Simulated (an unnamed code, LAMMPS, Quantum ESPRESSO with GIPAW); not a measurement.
# 29Si and 11B NMR of a model of borosilicate glass, part 3 of 4

LAMMPS, the unnamed code and Quantum ESPRESSO with GIPAW; PBE.

So far. Step 3 (Electric field gradients): Valence density in the ab plane at fractional z = 0.917, with atoms of Si and B and Na and O within 0.2 Å of it. It is the smooth field of the valence electrons, not physical close to the nuclei.

## (5) Shieldings

Level of this step: DFT, PBE, plane-wave PAW (pslibrary 1.0.0 recipes), scalar-relativistic, GIPAW shieldings (Quantum ESPRESSO with GIPAW).

A weak, long-wave magnetic field induces currents, and the field that they make at each nucleus is its shielding.

nmr.in reads:

```
&inputgipaw
  job = 'nmr'
  prefix = 'x'
  tmp_dir = './tmp/'
  restart_mode = 'from_scratch'
  verbosity = 'low'
  q_gipaw = 0.01
  spline_ps = .true.
  conv_threshold = 1.0d-12
  use_nmr_macroscopic_shape = .false.
  pawproj(1) = .true.
  pawproj(2) = .true.
  pawproj(3) = .true.
  pawproj(4) = .true.
/
```

The run is started by

```bash
> mpirun -np 4 gipaw.x -in nmr.in > nmr.out
```

The log of the run:

```text
[banner, memory and clock lines left out]
[a note of our patched build left out]

     Parallelizing q-star over 1 images

     IMPORTANT: XC functional enforced from input :
     Exchange-correlation= PBE
                           (   1   4   3   4   0   0   0)
     Any further DFT definition will be discarded
     Please, verify this is what you really want

     Check: negative core charge=   -0.000001

     negative rho (up, down):  1.014E-05 0.000E+00
[...]
alpha_pv=    100.8383 eV

     spline_ps is .false., expect some extrapolation errors

     q-space interpolation up to    84.00 Rydberg

     GIPAW job: nmr
     NMR macroscopic correction: no
[...]
Computing the magnetic susceptibility     isolve=0    ethr=  0.1000E-11
     Starting from scratch
     k-point #    1 of     1      pool #  1

     End of magnetic susceptibility calculation

     f-sum rule (1st term):
          -235.1998          0.1119          0.1271
             0.1121       -235.2598          0.1139
             0.1252          0.1161       -235.1809

     f-sum rule (2nd term):
            -6.9477         -0.0034         -0.0039
            -0.0036         -6.9383         -0.0010
            -0.0044         -0.0015         -6.9347

     f-sum rule (should be  -242.1295):
          -242.1475          0.1085          0.1232
             0.1086       -242.1981          0.1129
             0.1208          0.1147       -242.1156

[... susceptibilities left out ...]
     Contributions to the NMR chemical shifts: -------------------------------

     Macroscopic shape contribution in ppm:                    0.00
             0.0000          0.0000          0.0000
             0.0000          0.0000          0.0000
             0.0000          0.0000          0.0000

     Core contribution in ppm:

     Atom  1  Si  pos: (  0.214592  0.872655  0.075948)  core sigma:         837.79
     Atom  2  Si  pos: (  0.800954  0.789704  0.542253)  core sigma:         837.79
     Atom  3  Si  pos: (  0.232127  0.575416  0.912627)  core sigma:         837.79
     Atom  4  Si  pos: (  0.348327  0.189651  0.261838)  core sigma:         837.79
     Atom  5  Si  pos: (  0.080397  0.679730  0.356039)  core sigma:         837.79
[...]
Atom  9  Si  pos: (  0.494755  0.337631  0.808492)  core sigma:         837.79
     Atom 10  B   pos: (  0.180285  0.446730  0.179180)  core sigma:         165.26
     Atom 11  B   pos: (  0.734133  0.148265  0.895927)  core sigma:         165.26
     Atom 12  B   pos: (  0.275904  0.706263  0.631430)  core sigma:         165.26
     Atom 13  B   pos: (  0.561362  0.572562  0.585163)  core sigma:         165.26
     Atom 14  Na  pos: (  0.453302  0.818109  0.395089)  core sigma:         377.27
     Atom 15  Na  pos: (  0.640247  0.205750  0.485572)  core sigma:         377.27
     Atom 16  Na  pos: (  0.555185  0.755012  0.891192)  core sigma:         377.27
     Atom 17  Na  pos: (  0.770732  0.822350  0.191026)  core sigma:         377.27
     Atom 18  Na  pos: (  0.847091  0.427961  0.077279)  core sigma:         377.27
     Atom 19  Na  pos: (  0.930556  0.458361  0.686820)  core sigma:         377.27
     Atom 20  O   pos: (  0.127581  0.479500  0.010682)  core sigma:         271.07
     Atom 21  O   pos: (  0.716282  0.643170  0.633214)  core sigma:         271.07
     Atom 22  O   pos: (  0.278172  0.751198  0.985389)  core sigma:         271.07
     Atom 23  O   pos: (  0.636826  0.280423  0.923816)  core sigma:         271.07
     Atom 24  O   pos: (  0.383004  0.455895  0.905188)  core sigma:         271.07
[...]
Atom 46  O   pos: (  0.363595  0.025436  0.159389)  core sigma:         271.07

     Bare contribution in ppm:

     Atom  1  Si  pos: (  0.214592  0.872655  0.075948)  bare sigma:         -26.40
[...]
Atom  2  Si  pos: (  0.800954  0.789704  0.542253)  bare sigma:         -26.24
[...]
Atom 22  O   pos: (  0.278172  0.751198  0.985389)  Total sigma:         186.76
[...]
O      22    anisotropy:     56.05    eta:    0.3237
[...]
Atom 23  O   pos: (  0.636826  0.280423  0.923816)  Total sigma:         180.51
[...]
O      23    anisotropy:    -77.03    eta:    0.5271
[...]
Atom 24  O   pos: (  0.383004  0.455895  0.905188)  Total sigma:         197.10
[...]
O      24    anisotropy:     61.55    eta:    0.3886
[...]
Atom 25  O   pos: (  0.194530  0.279228  0.204786)  Total sigma:         192.62
[...]
O      25    anisotropy:    -40.33    eta:    0.9155
[...]
Atom 26  O   pos: (  0.326216  0.530921  0.205638)  Total sigma:         166.25
[...]
O      26    anisotropy:    -44.05    eta:    0.4732
[...]
Atom 27  O   pos: (  0.634258  0.574157  0.125980)  Total sigma:         209.06
[...]
O      27    anisotropy:     65.77    eta:    0.2525
[...]
Atom 28  O   pos: (  0.909104  0.863807  0.682784)  Total sigma:         198.96
[...]
O      28    anisotropy:     79.40    eta:    0.0938
[...]
Atom 29  O   pos: (  0.255528  0.871551  0.677246)  Total sigma:         173.85
[...]
O      29    anisotropy:     64.35    eta:    0.4261
[...]
Atom 30  O   pos: (  0.053592  0.506431  0.281238)  Total sigma:         185.26
[...]
O      30    anisotropy:     47.13    eta:    0.2950
[...]
Atom 31  O   pos: (  0.510232  0.294623  0.252637)  Total sigma:         188.92
[...]
O      31    anisotropy:     46.74    eta:    0.6053
[...]
Atom 32  O   pos: (  0.343907  0.131306  0.446904)  Total sigma:         201.72
[...]
O      32    anisotropy:     97.09    eta:    0.1099
[...]
Atom 33  O   pos: (  0.918481  0.707607  0.410859)  Total sigma:         201.76
[...]
O      33    anisotropy:     94.79    eta:    0.1775
[...]
Atom 34  O   pos: (  0.441358  0.671557  0.652632)  Total sigma:         180.25
[...]
O      34    anisotropy:    -21.36    eta:    0.9679
[...]
Atom 35  O   pos: (  0.093022  0.804431  0.207238)  Total sigma:         194.96
[...]
O      35    anisotropy:     77.62    eta:    0.1978
[...]
Atom 36  O   pos: (  0.860683  0.191720  0.793269)  Total sigma:         167.00
[...]
O      36    anisotropy:    -72.86    eta:    0.9928
[...]
Atom 37  O   pos: (  0.173129  0.605811  0.733610)  Total sigma:         184.01
[...]
O      37    anisotropy:     59.05    eta:    0.1149
[...]
Atom 38  O   pos: (  0.752561 -0.003115 -0.045725)  Total sigma:         143.00
[...]
O      38    anisotropy:   -178.52    eta:    0.9491
[...]
Atom 39  O   pos: (  0.112939  0.177914  0.665784)  Total sigma:         193.89
[...]
O      39    anisotropy:     52.23    eta:    0.7329
[...]
Atom 40  O   pos: (  0.553600  0.561416  0.415705)  Total sigma:         191.80
[...]
O      40    anisotropy:     45.87    eta:    0.8489
[...]
Atom 41  O   pos: (  0.567515  0.411594  0.650275)  Total sigma:         184.91
[...]
O      41    anisotropy:     61.50    eta:    0.2128
[...]
Atom 42  O   pos: (  0.077493  0.990512  0.959962)  Total sigma:         209.62
[...]
O      42    anisotropy:     81.65    eta:    0.1294
[...]
Atom 43  O   pos: (  0.694242  0.912771  0.451107)  Total sigma:         228.54
[...]
O      43    anisotropy:     77.77    eta:    0.1673
[...]
Atom 44  O   pos: (  0.229614  0.691129  0.467928)  Total sigma:         196.02
[...]
O      44    anisotropy:     46.06    eta:    0.4688
[...]
Atom 45  O   pos: (  0.410638  0.176795  0.748115)  Total sigma:         201.90
[...]
O      45    anisotropy:     74.37    eta:    0.2970
[...]
Atom 46  O   pos: (  0.363595  0.025436  0.159389)  Total sigma:         203.86
[...]
O      46    anisotropy:     65.66    eta:    0.2401
[...]
```

This build of gipaw.x prints that it isn't audited and that its numbers are no references by themselves.

The f-sum rule, a check on cutoff and mesh, is missed by at most 0.069 electrons on its diagonal, or 0.001 an atom. Its off-diagonal terms don't vanish on a single k-point.

## (6) Sites, surroundings and shifts

A spectrum shows classes of sites and no single atoms, so each atom is labelled by its neighbours.

Reference lines, from the same functional and files: 29Si: δ = (307.6 − σ) / 1.246, zero at TMS, fitted to 11 measured sites in Al2Si2O5(OH)4, Al2SiO5, BaSiO3, Li2Si2O5, LiAlSi2O6, Mg3Si4O10(OH)2, Na2Si2O5, SiO2 and SrLi2SiO4 and others, with a scatter of 1.4 ppm (standard error over the points kept); 11B: δ = (94.1 − σ) / 0.982, zero at BF3·OEt2, fitted to 4 measured sites in BN, Ca(BH4)2, CaB2Si2O8 and Na2Al2B2O7, with a scatter of 0.19 ppm (standard error over the points kept); 23Na: δ = (558.5 − σ) / 1.367, zero at aqueous Na+, fitted to 5 measured sites in Na2S, Na2Si2O5, NaCl, NaF and NaOH, with a scatter of 2.9 ppm (standard error over the points kept); 17O: δ = (263.5 − σ) / 1.182, zero at liquid water, fitted to 7 measured sites in Al2O3, Li2SO4·H2O, MgO, Na2Si2O5 and SiO2, with a scatter of 5.0 ppm (standard error over the points kept). Those crystals were relaxed in atoms and cell by the unnamed code on the PAW set used for this model (soft_1). The σ that goes into the lines is σ_iso plus the shape term of a spherical sample, 7.3 ppm here. The silicon line rests on four-coordinate oxides alone. NaBH4 (an ordered model of a disordered phase, 8 ppm off the line) was left out of the boron fit. Of the shifts, some of 23Na (fitted from 7.17 to 49.8 ppm) lie beyond the fitted range, where the error can exceed the scatter.

The shieldings hold no macroscopic shape term. Neighbours count within bond cut-offs, each next neighbour once, also across a shared edge; Qn counts bridges to any network cation, and angles are those at anions between two network cations; modifiers count anions within a fixed reach (Li 2.6, Na and Ca 3.0, Sr 3.2, Ba 3.4, K 3.45 Å to O), and bonds to H stay out of an anion's mean; (×n) marks like atoms. Qn is a tetrahedron with n bridging anions; a number in brackets is a coordination number. C_Q is for 11B, 23Na and 17O.

| atom | surroundings | further | mean bond (Å) | bridge angle (°) | σ_iso (ppm) | span (ppm) | δ_iso (ppm) | C_Q (MHz) | η_Q |
| --- | --- | --- | --- | --- | --- | --- | --- | --- | --- |
| Si1 | Q4 | next 4 Si | 1.643 | 142 | 429.4 | 16.8 | -103.6 | - | - |
| Si2 | Q3 | next 1 B, 2 Si | 1.641 | 144 | 414.8 | 118.7 | -91.9 | - | - |
| Si3 | Q4 | next 2 B, 2 Si | 1.651 | 128 | 411.8 | 53.9 | -89.5 | - | - |
| Si4 | Q4 | next 1 B, 3 Si | 1.647 | 136 | 416.7 | 57.0 | -93.4 | - | - |
| Si5 | Q4 | next 2 B, 2 Si | 1.633 | 140 | 423.6 | 53.1 | -98.9 | - | - |
| Si6 | Q4 | next 1 B, 3 Si | 1.633 | 144 | 431.7 | 41.0 | -105.4 | - | - |
| Si7 | Q3 | next 2 B, 1 Si | 1.651 | 141 | 420.1 | 137.8 | -96.1 | - | - |
| Si8 | Q4 | next 1 B, 3 Si | 1.640 | 135 | 421.3 | 17.5 | -97.1 | - | - |
| Si9 | Q4 | next 2 B, 2 Si | 1.632 | 138 | 426.6 | 32.3 | -101.4 | - | - |
| B10 | B[4] | next 4 Si | 1.487 | 123 | 87.5 | 11.5 | -0.7 | -0.25 | 0.93 |
| B11 | B[3] | next 2 Si | 1.393 | 122 | 71.5 | 80.9 | 15.6 | 2.30 | 0.75 |
| B12 | B[4] | next 1 B, 3 Si | 1.479 | 138 | 89.9 | 6.9 | -3.2 | -0.38 | 0.48 |
| B13 | B[4] | next 1 B, 3 Si | 1.480 | 139 | 90.0 | 7.4 | -3.3 | -0.36 | 0.38 |
| Na14 | Na[7] | - | 2.513 | - | 536.5 | 39.6 | 10.7 | 4.06 | 0.97 |
| Na15 | Na[4] | - | 2.410 | - | 545.7 | 61.7 | 4.0 | -6.05 | 0.60 |
| Na16 | Na[6] | - | 2.573 | - | 550.4 | 38.6 | 0.6 | -3.28 | 0.88 |
| Na17 | Na[5] | - | 2.486 | - | 545.8 | 37.2 | 4.0 | -4.37 | 0.55 |
| Na18 | Na[4] | - | 2.403 | - | 548.8 | 47.1 | 1.8 | 5.30 | 0.89 |
| Na19 | Na[4] | - | 2.558 | - | 564.3 | 31.4 | -9.6 | 3.98 | 0.28 |
| O20 | bridging B-O-Si | near 2 Na | 1.589 | 112 | 185.8 | - | 59.6 | -5.05 | 0.97 |
| O21 | bridging B-O-Si | near 2 Na | 1.582 | 124 | 175.2 | - | 68.6 | -5.11 | 0.70 |
| O22 | bridging Si-O-Si | near 1 Na | 1.660 | 134 | 186.8 | - | 58.8 | -6.48 | 0.64 |
| O23 | bridging B-O-Si | near 1 Na | 1.536 | 125 | 180.5 | - | 64.1 | -5.89 | 0.96 |
| O24 | bridging Si-O-Si | near 1 Na | 1.637 | 150 | 197.1 | - | 50.0 | -6.72 | 0.09 |
| O25 | bridging B-O-Si | - | 1.530 | 126 | 192.6 | - | 53.8 | -5.90 | 0.45 |
| O26 | bridging B-O-Si | - | 1.554 | 140 | 166.2 | - | 76.1 | -6.88 | 0.20 |
| O27 | non-bridging Si-O | near 3 Na | 1.604 | - | 209.1 | - | 39.9 | -3.89 | 0.67 |
| O28 | bridging Si-O-Si | - | 1.629 | 149 | 199.0 | - | 48.5 | -6.24 | 0.19 |
| O29 | bridging B-O-Si | near 1 Na | 1.533 | 151 | 173.9 | - | 69.7 | -6.91 | 0.21 |
| O30 | bridging B-O-Si | near 1 Na | 1.560 | 116 | 185.3 | - | 60.0 | -5.13 | 0.78 |
| O31 | bridging Si-O-Si | near 1 Na | 1.688 | 123 | 188.9 | - | 56.9 | -5.57 | 0.50 |
| O32 | bridging Si-O-Si | near 2 Na | 1.660 | 162 | 201.7 | - | 46.1 | -6.43 | 0.23 |
| O33 | bridging Si-O-Si | near 1 Na | 1.648 | 159 | 201.8 | - | 46.1 | -6.09 | 0.09 |
| O34 | bridging B-O-B | near 2 Na | 1.457 | 139 | 180.2 | - | 64.3 | -7.17 | 0.29 |
| O35 | bridging Si-O-Si | near 1 Na | 1.655 | 143 | 195.0 | - | 51.8 | -5.90 | 0.33 |
| O36 | bridging B-O-Si | near 1 Na | 1.552 | 119 | 167.0 | - | 75.5 | -4.64 | 0.29 |
| O37 | bridging B-O-Si | near 1 Na | 1.575 | 117 | 184.0 | - | 61.1 | -5.50 | 0.89 |
| O38 | non-bridging B-O | near 2 Na | 1.307 | - | 143.0 | - | 95.8 | 4.81 | 0.08 |
| O39 | bridging Si-O-Si | - | 1.658 | 116 | 193.9 | - | 52.7 | -4.85 | 0.76 |
| O40 | bridging B-O-Si | near 1 Na | 1.545 | 160 | 191.8 | - | 54.5 | -7.03 | 0.25 |
| O41 | bridging B-O-Si | near 1 Na | 1.556 | 131 | 184.9 | - | 60.3 | -5.43 | 0.65 |
| O42 | bridging Si-O-Si | - | 1.628 | 158 | 209.6 | - | 39.4 | -6.90 | 0.07 |
| O43 | non-bridging Si-O | near 3 Na | 1.601 | - | 228.5 | - | 23.4 | -3.11 | 0.15 |
| O44 | bridging B-O-Si | near 1 Na | 1.533 | 143 | 196.0 | - | 50.9 | -6.76 | 0.30 |
| O45 | bridging Si-O-Si | - | 1.638 | 146 | 201.9 | - | 46.0 | -5.91 | 0.18 |
| O46 | bridging Si-O-Si | near 1 Na | 1.665 | 132 | 203.9 | - | 44.3 | -5.97 | 0.36 |

Gathered by surroundings (P_Q = |C_Q| (1 + η²/3)^½):

```
nucleus       surroundings  atoms  scale  mean (ppm)      range (ppm)  mean P_Q (MHz)
   29Si                 Q3      2  δ_iso       -94.0   -96.1 to -91.9               -
   29Si                 Q4      7  δ_iso       -98.5  -105.4 to -89.5               -
    11B               B[3]      1  δ_iso        15.6                -            2.51
    11B               B[4]      3  δ_iso        -2.4     -3.3 to -0.7            0.35
   23Na              Na[7]      1  δ_iso        10.7                -            4.66
   23Na              Na[5]      1  δ_iso         4.0                -            4.58
   23Na              Na[6]      1  δ_iso         0.6                -            3.67
   23Na              Na[4]      3  δ_iso        -1.3      -9.6 to 4.0            5.46
    17O   non-bridging B-O      1  δ_iso        95.8                -            4.81
    17O     bridging B-O-B      1  δ_iso        64.3                -            7.28
    17O    bridging B-O-Si     12  δ_iso        62.9     50.9 to 76.1            6.19
    17O   bridging Si-O-Si     11  δ_iso        49.2     39.4 to 58.8            6.23
    17O  non-bridging Si-O      2  δ_iso        31.7     23.4 to 39.9            3.65
```

[end of part 3 of 4]

[Banner, clock, file and message-heading lines were taken out of the pw.x and gipaw.x logs.]

[Logs are printed without paths, hosts, clocks, repeated set-up lines and the standing remarks that a program may print on its own settings, such as how far it seeks lower states.]

[Hosts, paths, dates, database ids (printed as entryN), source tags and the programs' standing remarks are cut or masked in the printed files.]

[Where a shifted k mesh is named, it is that of the shielding runs; field gradients and relaxations by the unnamed code can have run on the unshifted mesh.]

[This study's Quantum ESPRESSO runs used a patched development version (8.0dev).]
